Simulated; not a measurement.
## Scatterers in a linear Be chain

Aim: how strongly do single defects scatter electrons in this chain?

Calculated with an electronic-structure code; DFT PBEsol, plane waves, PAW; relaxation of a chain's period, in the first sound run; inputs show where later runs differ.

## (1) Starting point

The cell holds 1 atom: 1 Be. Cell: a = 7.500 Å, b = 7.500 Å, c = 1.786 Å, α = 90.0°, β = 90.0°, γ = 90.0°. Vacuum lies along a and b. The structure's axis is c.

## (2) The relaxed wire

Band widths follow the bond lengths, so the chain is relaxed first. The atoms and the third cell vector are free; the box across stays fixed as vacuum. Moments are seeded so that a magnetic state can form if it lies lower. A Fermi-Dirac smearing is set since the result may be a metal. The pressure printed is a third of the stress's trace over the whole box, vacuum included; only the stress along the axis is relaxed.

input.yaml

```yaml
crystal:
  lattice:
    - [7.5, 0.0, 0.0]
    - [0.0, 7.5, 0.0]
    - [0.0, 0.0, 1.7856]
  atoms:
    - { symbol: Be, position: [0.5, 0.5, 0.0], spin: 0.5 }
magnetization:
  spin_polarized: true
kpoints:
  mp_grid: { grid: [1, 1, 45] }
scf:
  occupations: { method: fermi_dirac, width: 0.05 }
hamiltonian:
  xc: pbesol
relax:
  cell: { fix: [a, b, alpha, beta, gamma] }
  max_steps: 60
```

Command:

```sh
> dft run input.yaml --threads 4 --pin off --max-ram 8192MiB --backend cpu --events-out ev --progress --plain --runs-dir out
```

Numbers of over 12 decimals in the logs are rounded to 6 here.

The program printed:

```text
Engine: dft, x86_64-unknown-linux-gnu
Pseudopotentials: kind: paw
Pseudopotential: Be, paw, valence charge 2, recommended cutoff 420 eV (normal), Be.paw
Functional definition: PBEsol
  exchange = pbesol_x
  correlation = pbesol_c
Crystal: 1 atoms, lattice volume = 100.440 Å³
Basis set: ecut = 420 eV, 1925 PW (Γ), exchange–correlation on 108×108×24 points (8 copies of the dense FFT grid, shifted against one another)
Bands: 6, of which v1, the nominal top of the filled ones, is band 1 counted from 1 (0 counted from 0)
Symmetry: 16 space group operations
Space group: P4/mmm (ITA 123), of the structure as read, at distance tolerance 4.6e-5 Å
Magnetic group: BNS 123.339 (UNI 999), of the structure as read, at distance tolerance 4.6e-5 Å
k-points: 23 of 45
Non-local potential: Be, projectors of the file, l = 0: 2, l = 1: 2, l = 2: 1
PAW form: soft (Blöchl's): semilocal exchange-correlation on the pseudo side does not see the compensation charge
PAW frozen core: Be, regenerated for the run's functional, and the local potential with it (the file was generated under x = pbe(κ = 0.804, μ = 0.219515), c = pbe(β = 0.066725))
PAW one-centre angular grid: Be, 110 points (default); XC on 64 Gauss nodes
Initial density: superposition of atomic densities (neutral atoms: chi_scale 0, normalization atom)
Starting moments: Σ|m| = 0.5 μB on 1 of 1 site
Initial wavefunctions: pseudopotential atomic-orbital guess
Functional: x = pbesol(κ = 0.804, μ = 0.123457), c = pbesol(β = 0.046)
SCF iter   1: F=—  HF=-87.752686 eV  |F-HF|=—  |Δ(HF+E_count)|=         —  Δρ=2.18e-2 (↑1.74e-2 ↓2.18e-2)  dr2=1.96e0  dr2_m=3.33e-2  M=0.008 μB ∫|m|=0.015 μB  β_m=0.30  ethr=3.10e-3  ⟨swp⟩=5.9  Hψ=3076  notcnv=0
preconditioner: auto → none  [insulator: Δε(μ)=0.304 eV  Ē_g=9.898 eV  σ=0.050 eV  W_gap=0.90  n_scr=8 (ndim 8)  ℏωp=5.2 eV  f_vac=0.490  D(μ)=0.16/eV (n_scr^D=0)  ε∞_Penn≈1.3]
SCF iter   2: F=—  HF=-87.324510 eV  |F-HF|=—  |Δ(HF+E_count)|=   4.28e-1  Δρ=9.97e-3 (↑9.97e-3 ↓9.79e-3)  dr2=5.01e-1  dr2_m=4.72e-3  M=0.162 μB ∫|m|=0.162 μB  β_m=0.30  ethr=3.10e-3  ⟨swp⟩=2.6  Hψ=852  notcnv=0  defer=23
preconditioner: auto → LDOS  [metal: Δε(μ)=0.023 eV  Ē_g=9.149 eV  σ=0.050 eV  W_gap=0.11  n_scr=8 (ndim 8)  ℏωp=5.2 eV  f_vac=0.524  D(μ)=1.39/eV (n_scr^D=8)]
spin=Collinear: LDOS preconditioning applied to the charge; magnetization (m = ρ↑ − ρ↓) channel mixes plain (no charge-response kernel on spin).
SCF iter   3: F=—  HF=-87.209116 eV  |F-HF|=—  |Δ(HF+E_count)|=   1.15e-1  Δρ=3.05e-3 (↑1.97e-3 ↓3.05e-3)  dr2=4.07e-2  dr2_m=9.14e-4  M=0.374 μB ∫|m|=0.374 μB  β_m=1.00  ethr=3.10e-3  ⟨swp⟩=2.3  Hψ=502  notcnv=0  defer=23
SCF iter   4: F=—  HF=-87.201873 eV  |F-HF|=—  |Δ(HF+E_count)|=   7.24e-3  Δρ=2.09e-3 (↑2.09e-3 ↓8.69e-4)  dr2=2.31e-3  dr2_m=1.61e-3  M=0.385 μB ∫|m|=0.385 μB  β_m=1.00  ethr=2.04e-3  ⟨swp⟩=2.7  Hψ=443  notcnv=0  defer=29
SCF iter   5: F=—  HF=-87.207775 eV  |F-HF|=—  |Δ(HF+E_count)|=   5.90e-3  Δρ=1.64e-3 (↑5.89e-4 ↓1.64e-3)  dr2=3.25e-3  dr2_m=9.35e-4  M=0.431 μB ∫|m|=0.431 μB  β_m=1.00  ethr=1.16e-4  ⟨swp⟩=2.3  Hψ=499  notcnv=0  defer=33
SCF iter   6: F=—  HF=-87.209306 eV  |F-HF|=—  |Δ(HF+E_count)|=   1.53e-3  Δρ=7.88e-4 (↑4.56e-4 ↓7.88e-4)  dr2=3.32e-4  dr2_m=2.84e-4  M=0.446 μB ∫|m|=0.446 μB  β_m=1.00  ethr=1.16e-4  ⟨swp⟩=2.0  Hψ=360  notcnv=0  defer=33
SCF iter   7: F=—  HF=-87.210024 eV  |F-HF|=—  |Δ(HF+E_count)|=   7.18e-4  Δρ=3.87e-4 (↑3.87e-4 ↓8.85e-5)  dr2=1.45e-4  dr2_m=4.07e-5  M=0.450 μB ∫|m|=0.450 μB  β_m=0.30  ethr=1.66e-5  ⟨swp⟩=2.0  Hψ=451  notcnv=0  defer=33
Mixer restart at iter 7: flushing history
spin-set hold released at iteration 7 (site moments contracting): the magnetisation degrees of freedom join the quasi-Newton model from the next iteration; the mixer history was flushed
SCF iter   8: F=—  HF=-87.210062 eV  |F-HF|=—  |Δ(HF+E_count)|=   3.83e-5  Δρ=2.96e-4 (↑2.96e-4 ↓8.24e-5)  dr2=7.91e-5  dr2_m=2.54e-5  M=0.451 μB ∫|m|=0.451 μB  β_m=0.65  ethr=7.25e-6  ⟨swp⟩=1.4  Hψ=262  notcnv=0  defer=33
SCF iter   9: F=—  HF=-87.210111 eV  |F-HF|=—  |Δ(HF+E_count)|=   4.82e-5  Δρ=4.49e-5 (↑4.40e-5 ↓4.49e-5)  dr2=7.69e-7  dr2_m=1.19e-6  M=0.454 μB ∫|m|=0.454 μB  β_m=0.82  ethr=3.96e-6  ⟨swp⟩=1.5  Hψ=300  notcnv=0  defer=32
SCF iter  10: F=—  HF=-87.209980 eV  |F-HF|=—  |Δ(HF+E_count)|=   1.31e-4  Δρ=1.89e-5 (↑1.09e-5 ↓1.89e-5)  dr2=1.96e-7  dr2_m=1.65e-7  M=0.455 μB ∫|m|=0.455 μB  β_m=0.91  ethr=3.84e-8  ⟨swp⟩=2.0  Hψ=351  notcnv=0  defer=32
SCF iter  11: F=—  HF=-87.209981 eV  |F-HF|=—  |Δ(HF+E_count)|=   4.61e-7  Δρ=6.24e-6 (↑3.46e-6 ↓6.24e-6)  dr2=5.49e-8  dr2_m=7.87e-9  M=0.456 μB ∫|m|=0.456 μB  β_m=0.96  ethr=5.00e-9  ⟨swp⟩=3.7  Hψ=531  notcnv=0
SCF iter  12: F=—  HF=-87.209981 eV  |F-HF|=—  |Δ(HF+E_count)|=   3.74e-8  Δρ=1.36e-6 (↑3.80e-7 ↓1.36e-6)  dr2=4.40e-9  dr2_m=4.54e-10  M=0.456 μB ∫|m|=0.456 μB  β_m=0.98  ethr=2.74e-9  ⟨swp⟩=3.3  Hψ=509  notcnv=0
SCF iter  13: F=-87.209981 eV  HF=-87.209981 eV  |F-HF|=4.61e-11  |Δ(HF+E_count)|=  6.20e-10  Δρ=1.74e-7 (↑1.74e-7 ↓1.55e-7)  dr2=1.60e-10  dr2_m=1.50e-12  M=0.456 μB ∫|m|=0.456 μB  ethr=2.20e-10  ⟨swp⟩=2.8  Hψ=477  notcnv=0
SCF 1 converged in 13 iterations: F = -87.209981 eV  dr2 = 1.60e-10
  greatest PAW one-centre occupation: 0.575 electrons in one spin orbital (limit 2), on the Be atom at site 0 (counted from 0), in its partial waves of l = 1
relax step   1: F+E_penalty+E_count = -87.20998063 eV  Δ(F+E_penalty+E_count) = +0.000e0 eV  max|allowed force component| = 0.000e0 eV/Å  Δτ_max = 0.0000 Å  P = +3.298 GPa  Ω = 100.440 Å³  fix = [a, b, alpha, beta, gamma]  reactions: a -0.009, b -0.009 GPa  (13 SCF iters, dr2 threshold 1.00e-7 eV, accepted)
Crystal: 1 atoms, lattice volume = 105.336 Å³
Basis set: ecut = 420 eV, 2031 PW (Γ), exchange–correlation on 108×108×24 points (8 copies of the dense FFT grid, shifted against one another)
Initial density: handed on by an earlier stage of this run
Starting moments: Σ|m| = 0.5 μB on 1 of 1 site; this step starts from the density that it was given
Initial wavefunctions: those handed on with the density
iter 1 solved again at ethr=5.60e-4 eV; its pass at ethr=3.10e-3 eV (dr2=1.12e-2 eV) is discarded
SCF iter   1: F=—  HF=-87.460641 eV  |F-HF|=—  |Δ(HF+E_count)|=         —  Δρ=2.02e-3 (↑2.02e-3 ↓6.60e-4)  dr2=1.11e-2  dr2_m=5.58e-4  M=0.423 μB ∫|m|=0.423 μB  β_m=0.30  ethr=5.60e-4  ⟨swp⟩=1.0  Hψ=3414  notcnv=0
preconditioner: auto → LDOS  [metal: Δε(μ)=0.104 eV  Ē_g=8.086 eV  σ=0.050 eV  W_gap=0.48  n_scr=8 (ndim 8)  ℏωp=5.1 eV  f_vac=0.563  D(μ)=1.11/eV (n_scr^D=8)]
[...]
iter 9 did not close the SCF: its close was put off for a magnetic moment that had not settled (scf_convergence_deferred on its scf_iter line)
SCF iter   9: F=-87.623964 eV  HF=-87.623964 eV  |F-HF|=4.83e-12  |Δ(HF+E_count)|=   1.29e-9  Δρ=3.59e-7 (↑1.71e-7 ↓3.59e-7)  dr2=2.44e-10  dr2_m=4.12e-11  M=0.193 μB ∫|m|=0.193 μB  β_m=1.00  ethr=3.77e-11  ⟨swp⟩=1.0  Hψ=741  notcnv=0
SCF iter  10: F=-87.623964 eV  HF=-87.623964 eV  |F-HF|=1.92e-12  |Δ(HF+E_count)|=  8.18e-11  Δρ=5.94e-8 (↑3.54e-8 ↓5.94e-8)  dr2=9.32e-12  dr2_m=5.61e-13  M=0.193 μB ∫|m|=0.193 μB  ethr=1.22e-11  ⟨swp⟩=1.0  Hψ=741  notcnv=0
SCF 3 converged in 10 iterations: F = -87.623964 eV  dr2 = 9.32e-12
  greatest PAW one-centre occupation: 0.463 electrons in one spin orbital (limit 2), on the Be atom at site 0 (counted from 0), in its partial waves of l = 0
relax step   3: F+E_penalty+E_count = -87.62396418 eV  Δ(F+E_penalty+E_count) = -1.634e-1 eV  max|allowed force component| = 0.000e0 eV/Å  Δτ_max = 0.0000 Å  P = +1.359 GPa  Ω = 110.233 Å³  energy of the carried Pulay correction = -1.720e-4 eV  fix = [a, b, alpha, beta, gamma]  reactions: a -0.049, b -0.049 GPa  (10 SCF iters, dr2 threshold 1.00e-7 eV, accepted)
[...]
relax step   4: F+E_penalty+E_count = -87.72395254 eV  Δ(F+E_penalty+E_count) = -9.999e-2 eV  max|allowed force component| = 0.000e0 eV/Å  Δτ_max = 0.0000 Å  P = +0.674 GPa  Ω = 115.255 Å³  energy of the carried Pulay correction = -2.565e-4 eV  fix = [a, b, alpha, beta, gamma]  reactions: a -0.081, b -0.081 GPa  (12 SCF iters, dr2 threshold 1.00e-7 eV, accepted)
[...]
relax step   5: F+E_penalty+E_count = -87.76265511 eV  Δ(F+E_penalty+E_count) = -3.870e-2 eV  max|allowed force component| = 0.000e0 eV/Å  Δτ_max = 0.0000 Å  P = +0.058 GPa  Ω = 120.277 Å³  energy of the carried Pulay correction = -3.390e-4 eV  fix = [a, b, alpha, beta, gamma]  reactions: a -0.092, b -0.092 GPa  (8 SCF iters, dr2 threshold 1.00e-7 eV, accepted)
[...]
relax step   6: F+E_penalty+E_count = -87.76388109 eV  Δ(F+E_penalty+E_count) = -1.226e-3 eV  max|allowed force component| = 0.000e0 eV/Å  Δτ_max = 0.0000 Å  P = -0.046 GPa  Ω = 121.264 Å³  energy of the carried Pulay correction = -3.549e-4 eV  fix = [a, b, alpha, beta, gamma]  reactions: a -0.093, b -0.093 GPa  (7 SCF iters, dr2 threshold 1.00e-7 eV, accepted)
[...]
relax step   7: F+E_penalty+E_count = -87.76601218 eV  Δ(F+E_penalty+E_count) = -2.131e-3 eV  max|allowed force component| = 0.000e0 eV/Å  Δτ_max = 0.0000 Å  P = -0.032 GPa  Ω = 121.264 Å³  fix = [a, b, alpha, beta, gamma]  reactions: a -0.088, b -0.088 GPa  stress off target by 8.02e-2 GPa on what of the cell is left free  SCF on the basis re-selected at this cell (its energy is not comparable with the rows above)  (5 SCF iters)
[...]
relax step   8: F+E_penalty+E_count = -87.76607519 eV  Δ(F+E_penalty+E_count) = -6.301e-5 eV  max|allowed force component| = 0.000e0 eV/Å  Δτ_max = 0.0000 Å  P = -0.056 GPa  Ω = 121.507 Å³  energy of the carried Pulay correction = -2.552e-6 eV  fix = [a, b, alpha, beta, gamma]  reactions: a -0.088, b -0.088 GPa  (6 SCF iters, dr2 threshold 1.61e-8 eV, accepted)
iter 1 solved again at ethr=6.85e-7 eV; its pass at ethr=3.10e-3 eV (dr2=1.37e-5 eV) is discarded
SCF iter   1: F=—  HF=-87.766080 eV  |F-HF|=—  |Δ(HF+E_count)|=         —  Δρ=3.24e-7 (↑3.24e-7 ↓3.23e-7)  dr2=5.33e-11  dr2_m=1.89e-13  M=-0.000 μB ∫|m|=0.000 μB  β_m=0.30  ethr=6.85e-7  ⟨swp⟩=2.7  Hψ=3426  notcnv=0
eigensolver tolerance schedule: the retry pair's looser diagonalisation over-reported the residual by 257164.21 of it (diagonalisation noise at an unbounded share of the residual, at the tolerance the schedule requests for it); recorded, not acted on — ethr = c·dr2/N_el stays at c = 1.0e-1
preconditioner: auto → none  [insulator: Δε(μ)=0.351 eV  Ē_g=7.056 eV  σ=0.050 eV  W_gap=0.94  n_scr=8 (ndim 8)  ℏωp=4.8 eV  f_vac=0.559  D(μ)=0.20/eV (n_scr^D=0)  ε∞_Penn≈1.5]
SCF iter   2: F=—  HF=-87.766080 eV  |F-HF|=—  |Δ(HF+E_count)|=   1.13e-7  Δρ=2.25e-7 (↑2.24e-7 ↓2.25e-7)  dr2=2.09e-11  dr2_m=1.19e-13  M=-0.000 μB ∫|m|=0.000 μB  β_m=0.48  ethr=2.66e-12  ⟨swp⟩=3.1  Hψ=406  notcnv=0
SCF iter   3: F=-87.766080 eV  HF=-87.766080 eV  |F-HF|=5.61e-10  |Δ(HF+E_count)|=   8.66e-9  Δρ=7.78e-8 (↑7.78e-8 ↓7.75e-8)  dr2=2.77e-12  dr2_m=3.45e-14  M=-0.000 μB ∫|m|=0.000 μB  ethr=1.00e-12  ⟨swp⟩=5.6  Hψ=660  notcnv=0
the starting moments were not kept: the SCF closed with an absolute magnetisation of 1.7e-7 μB, where they sum to 0.5 μB in size (1 site). That is at most 0.1 of that sum. Measured as dr2_m measures the in/out step, that magnetisation stands 8.2e-15 eV from none, at or under the dr2_threshold of 1.0e-11 eV: it is no larger than a step whose dr2_m would equal this threshold.
SCF 9 converged in 3 iterations: F = -87.766080 eV  dr2 = 2.77e-12
relax step   9: F+E_penalty+E_count = -87.76607962 eV  Δ(F+E_penalty+E_count) = -4.431e-6 eV  max|allowed force component| = 0.000e0 eV/Å  Δτ_max = 0.0000 Å  P = -0.056 GPa  Ω = 121.507 Å³  fix = [a, b, alpha, beta, gamma]  reactions: a -0.088, b -0.088 GPa  stress off target by 6.50e-3 GPa on what of the cell is left free  SCF on the basis re-selected at this cell (its energy is not comparable with the rows above)  (3 SCF iters)
basis re-selected at this cell: Δ(F+E_penalty+E_count) = -4.431e-6 eV, ΔP = +0.000 GPa vs the last step (what re-selecting the basis moved, of the pressure what is left beyond the Pulay correction that the steps carried, after the strain that the cell walked since its last selection, with what the two solves' SCF thresholds leave and, on support functions, any second-order correction that the steps lacked; it is no measure of the basis error at this ecutwfc). This SCF's stress stands 6.50e-3 GPa from its target on what of the cell is left free (relax.cell.stress_tol is 5.00e-2 GPa) and its largest allowed force component is 0.00e0 eV/Å (relax.f_tol is 1.00e-2 eV/Å): [rest of the remark cut]
SCF converged after 3 iterations
Magnetization: -0.0000 μB (1.0000 up, 1.0000 down)
Absolute magnetization: 0.0000 μB (∫|ρ↑−ρ↓|, with the PAW one-centre terms)
Spin contamination: 0.0000 ħ² per cell (⟨S²⟩ above its minimum at these occupations)
Per-site moments (μB) at R_I (Å): [(-4.8758378003546646e-8, 0.891051)]
Free energy (F): -87.766080 eV
Harris-Foulkes:  -87.766080 eV  (|F-HF|=5.61e-10)
Internal energy: -87.763576 eV  (E = F + TS)
E sigma→0 (E₀):  -87.764828 eV
Entropy (-TS):   -0.002504 eV (-2.504 meV/atom)
Fermi energy:    -2.361648 eV
--- Per-component energies (eV) ---
  E_band       = -9.430824
  E_kinetic    = 15.096323
  E_local      = -47.924510  (includes V_loc(G=0)·N_el)
  E_nonlocal   = 5.737865
  E_hartree    = 17.828991
  E_xc         = -16.375684
  E_vxc        = -16.561138  (∫ρ·V_xc dr)
  E_paw        = -57.290439  (= ΣΔE_a)
  E_vpaw       = -1.437341  (= ΣTr[D̂ρ^β])
  E_aug_tail   = -0.000000  (compensation charges beyond the density's cutoff)
  E_ewald      = -4.845652
  E_core_change = 0.009531  (= ΣΔE_core)
  E_smearing   = -0.002504  (= −TS)
  E_closure    = 0.000000  (closes the sum)
  Σ components = -87.766080   (vs F -87.766080, Δ=0.00e0)
--- Forces (eV/Å), atoms counted from 1 ---
  atom   1  Be    -0.00000000    -0.00000000    -0.00000000
  max |Σ_I F_I| component: 7.89e-31 eV/Å
--- Stress (GPa, compression-positive) ---
       -0.087937       0.000000       0.000000
        0.000000      -0.087937      -0.000000
        0.000000      -0.000000       0.006503
  P = ⅓ Tr σ = -0.0565 GPa (-0.565 kbar)
--- Relaxed structure (7 steps of the walk, 7 accepted, 2 SCFs on fresh bases) ---
  F+E_penalty+E_count = -87.76607962 eV   max|allowed force component| = 0.000e0 eV/Å   (the final SCF, on the basis selected at the relaxed cell)
  cell:  # Å, volume = 121.5069 Å³
    - [7.5, 0.0, 0.0]
    - [0.0, 7.5, 0.0]
    - [0.0, 0.0, 2.160123]
  atoms:
    - { symbol: Be, position: [0.5, 0.5, 0.0] }
```

Run time: 5 s. Hardware: 4 threads of Intel Xeon Platinum 8375C at 2.90GHz (Ice Lake), shared host; peak memory 0.4 GiB; 17 s of CPU time.

The steps of the relaxation:

| step | energy less that of the first step (eV) | largest force component (eV/Å) | pressure (GPa) | volume (Å³) |
| --- | --- | --- | --- | --- |
| 1 | 0.0000 | 0.0000 | 3.30 | 100.44 |
| 2 | -0.2506 | 0.0000 | 2.20 | 105.34 |
| 3 | -0.4140 | 0.0000 | 1.36 | 110.23 |
| 4 | -0.5140 | 0.0000 | 0.67 | 115.25 |
| 5 | -0.5527 | 0.0000 | 0.06 | 120.28 |
| 6 | -0.5539 | 0.0000 | -0.05 | 121.26 |
| 7* | -0.5560 | 0.0000 | -0.03 | 121.26 |
| 8 | -0.5561 | 0.0000 | -0.06 | 121.51 |
| 9* | -0.5561 | 0.0000 | -0.06 | 121.51 |

Relaxation steps marked * repeat the geometry before them on a plane-wave basis chosen anew for their cell, so energy and pressure can jump there.

| cell as run | before | after | change |
| --- | --- | --- | --- |
| c (Å) | 1.786 | 2.160 | +21.0 % |

The relaxed structure:

```
Be
1.0
     7.50000    0.00000    0.00000
     0.00000    7.50000    0.00000
     0.00000    0.00000    2.16012
Be
1
Cartesian
  3.7500 3.7500 0.0000
```

This step gave:

```yaml
energy_at_zero_smearing: -87.7648 eV
cell_length_along_the_wire: 2.160 Å
```

The cell's length comes to 2.160 Å with no moment. That is +21 % against the start, more than a small adjustment.

The cell grew by 21.0 % in its periodic edges.

(Part 1 of 5 ends here.)

[Logs are printed without paths, hosts, clocks, repeated set-up lines and the standing remarks that a program may print on its own settings, such as how far it seeks lower states.]

[Hosts, paths, dates, database ids (printed as entryN), source tags and the programs' standing remarks are cut or masked in the printed files.]
